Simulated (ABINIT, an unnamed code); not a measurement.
# ZnCdTeSe (zincblende [001] superlattice) (Pmm2): G0W0 on several meshes in ABINIT, part 2 of 2

Aim: the GW shift of ZnCdTeSe (zincblende [001] superlattice) (Pmm2) against the k mesh.

ABINIT 10.8.3; LDA and many-body steps on it, plane waves. Known limits of the many-body steps: not at the basis limit; mesh may overstate the screening; screening runs away on this mesh; no spin-orbit coupling; coarse k mesh.

So far. Step 4 (4×4×2): The gap on the mesh goes from 0.47 eV to 1.29 eV, a correction of +0.82 eV. Step 5 (Empty states on the mesh, 2×2×2 mesh, 147 bands): On this mesh the gap is 0.467 eV.

The structure was built from a prototype and need not be the compound's stable phase.

## Step 7: 2×2×2

This step: G0W0 on LDA, plane waves, norm-conserving pseudopotentials.

run.abi

```
acell 3*1.0 Angstrom
rprim 
  4.255382961394 0.000000000000 0.000000000000
  0.000000000000 4.206841292762 0.000000000000
  0.000000000000 0.000000000000 6.017789076836
ntypat 4
znucl 48 34 30 52
natom 4
typat 1 2 3 4
xred 
  0.000000000000 0.000000000000 0.143895198436
  0.500000000000 0.000000000000 0.394773256950
  0.500000000000 0.500000000000 0.608127872550
  0.000000000000 0.500000000000 0.851553511565
pp_dirpath "pseudos"
pseudos "Cd.upf, Se.upf, Zn.upf, Te.upf"
ecut 48
ngkpt 2 2 2
nshiftk 1
shiftk 0 0 0
kptopt 1
chksymbreak 0
istwfk *1
occopt 1
irdwfk 1
optdriver 4
nband 135
gwcalctyp 0
ecutsigx 48
symsigma 1
nkptgw 1
kptgw 
  0.0000000000 0.0000000000 0.0000000000
bdgw 
  43 46
ecuteps 6.5
irdscr 1
ppmodel 1
indata_prefix "in"
outdata_prefix "out"
tmpdata_prefix "tmp"
```

Launch:

```bash
$ OMP_NUM_THREADS=1 mpirun -n 4 abinit run.abi > log
```

Numbers of over 12 decimals in the logs are rounded to 6 here.

Log:

```text
.Version 10.8.3 of ABINIT. v10.8.2 released Aug 2026.

 Symmetries : space group Pm m 2 (# 25); Bravais oP (primitive ortho.)
[... echo of the input left out ...]
== DATASET  1 ==================================================================
-   mpi_nproc: 4, omp_nthreads: 1 (-1 if OMP is not activated)

--- !DatasetInfo
iteration_state: {dtset: 1, }
dimensions: {natom: 4, nkpt: 8, mband: 135, nsppol: 1, nspinor: 1, nspden: 1, mpw: 11584, }
cutoff_energies: {ecut:  48.0, pawecutdg:  -1.0, }
electrons: {nelect:   8.80000000E+01, charge:   0.00000000E+00, occopt:   1.00000000E+00, tsmear:   1.00000000E-02, }

 SIGMA: Calculation of the GW corrections

 Based on a program developped by R.W. Godby, V. Olevano, G. Onida, and L. Reining.
 Incorporated in ABINIT by V. Olevano, G.-M. Rignanese, and M. Torrent.
.Using double precision arithmetic ; gwpc =  8

[... cell and pseudopotentials left out ...]
--------------------------------------------------------------------------------

 ==== K-mesh for the wavefunctions ====
 Number of points in the irreducible wedge :     8
[... list of points left out ...]
 Together with  4 symmetry operations and time-reversal symmetry
 yields     8 points in the full Brillouin Zone.

 ==== Q-mesh for screening function ====
 Number of points in the irreducible wedge :     8
[... list of points left out ...]
 Together with  4 symmetry operations and time-reversal symmetry
 yields     8 points in the full Brillouin Zone.

 vcoul_init : cutoff-mode = AUXILIARY_FUNCTION
 q-points for optical limit:   1
     1)      0.000010    0.000020    0.000030
 setmesh: FFT mesh size selected  =    54x   50x   72
          total number of points  =       194400

 Number of electrons calculated from density =   88.0000; Expected =   88.0000
[...]
number of k-points in IBZ                           8
 number of q-points in IBZ                           8
 number of symmetry operations                       4
 number of k-points in BZ                            8
 number of q-points in BZ                            8
 number of frequencies for dSigma/dE                 9
 frequency step for dSigma/dE [eV]                0.25
 number of omega for Sigma on real axis              0
 max omega for Sigma on real axis  [eV]           0.00
 zcut for avoiding poles [eV]                     0.10

 EPSILON^-1 parameters (SCR file):
 dimension of the eps^-1 matrix on file            585
 dimension of the eps^-1 matrix used               585
 number of plane-waves for wavefunctions         11551
 number of bands                                   135
 number of q-points in IBZ                           8
 number of frequencies                               2
 number of real frequencies                          1
 number of imag frequencies                          1

 matrix elements of self-energy operator (all in [eV])

 Perturbative Calculation

--- !SelfEnergy_ee
iteration_state: {dtset: 1, }
kpoint     : [   0.000,    0.000,    0.000, ]
spin       : 1
KS_gap     :    0.467
QP_gap     :    1.296
Delta_QP_KS:    0.829
data: !SigmaeeData |
     Band     E0 <VxcDFT>   SigX SigC(E0)      Z dSigC/dE  Sig(E)    E-E0       E
       43   5.043 -16.065 -18.128   2.344   0.803  -0.245 -15.839   0.226   5.268
       44   5.219 -15.581 -17.576   2.251   0.804  -0.244 -15.375   0.206   5.425
       45   5.686 -13.042  -8.299  -3.474   0.816  -0.226 -12.006   1.035   6.721
       46   7.668 -11.068  -6.460  -3.735   0.818  -0.222 -10.353   0.715   8.383

== END DATASET(S) ==============================================================
================================================================================

 -outvars: echo values of variables after computation  --------
           etotal      0.0000000000E+00
            nband         135
             nkpt           8
          spgroup          25
 [... the other variables as echoed above ...]

 Calculation completed.
```

This step gave:

```yaml
g0w0_gap_on_the_points_computed: 1.296 eV
starting_gap_on_the_mesh: 0.4669 eV
k_of_the_valence_top: 0, 0, 0
k_of_the_conduction_bottom: 0, 0, 0
z_at_the_valence_top: 0.804
z_at_the_conduction_bottom: 0.816
least_direct_g0w0_gap_on_the_computed_points: 1.296 eV
```

Against G0W0 in ABINIT (4×4×2 mesh, 135 bands, screening to 176.9 eV, Godby-Needs plasmon pole), the gap moves by +0.006 eV.

## Step 8: Side by side

```csv
run,mesh,bands,screening cutoff (eV),DFT gap (eV),gap on the mesh (eV),direct (eV),ε∞ used
4×4×2,4×4×2,135,176.9,0.467,1.290,1.290,46.83
2×2×2,2×2×2,135,176.9,0.467,1.296,1.296,153.97
```

## Step 9: What came out

```
4×4×2        : 1.290 eV
2×2×2        : 1.296 eV
known limits : not at the basis limit; mesh may overstate the screening; screening runs away on this mesh; no spin-orbit coupling; coarse k mesh
```

2×2×2: +0.006 eV against 4×4×2. Bands and cutoff are finite, so the gap is not at the basis limit. The miss can reach some tenths of an eV and take either sign; the mesh is an error of its own. In the G0W0 runs levels were corrected at 1 k point alone, so a gap called «on the mesh» is the least over those, and an edge elsewhere would be missed. The 4×4×2 mesh is coarse for this cell, which bears on the long-range parts of exchange and screening. For the LDA start: The RPA ε∞ on this mesh reaches over 25; with a narrow direct gap a coarse mesh can overstate it, and the correction is then too small. For the LDA start: On this mesh the RPA ε∞ passes 90, more than nearly any semiconductor shows; a coarse mesh does this where one point with a narrow direct gap carries much weight. The screening is then too strong, and the G0W0 gap should not be taken as the material's. The many-body steps are scalar-relativistic: spin-orbit coupling is not in them.

[Paths, hosts, dates, memory and timing lines, banners, echoed tables and standing remarks are left out of the program output.]

[Logs are printed without paths, hosts, clocks, repeated set-up lines and the standing remarks that a program may print on its own settings, such as how far it seeks lower states.]

[Runs of the session that timed out or met a known fault of the program may be left out.]

[Hosts, paths, dates, database ids (printed as entryN), source tags and the programs' standing remarks are cut or masked in the printed files.]

[G0W0 gaps are taken among the corrected bands and points alone; a level outside them can change the order at an edge.]

[Where the unnamed code stands beside ABINIT at settings called matched, ABINIT's density can come from a denser mesh and the files from another edition; pairs whose starting gaps differed by over 0.03 eV were left out, so agreement reads better than it is.]
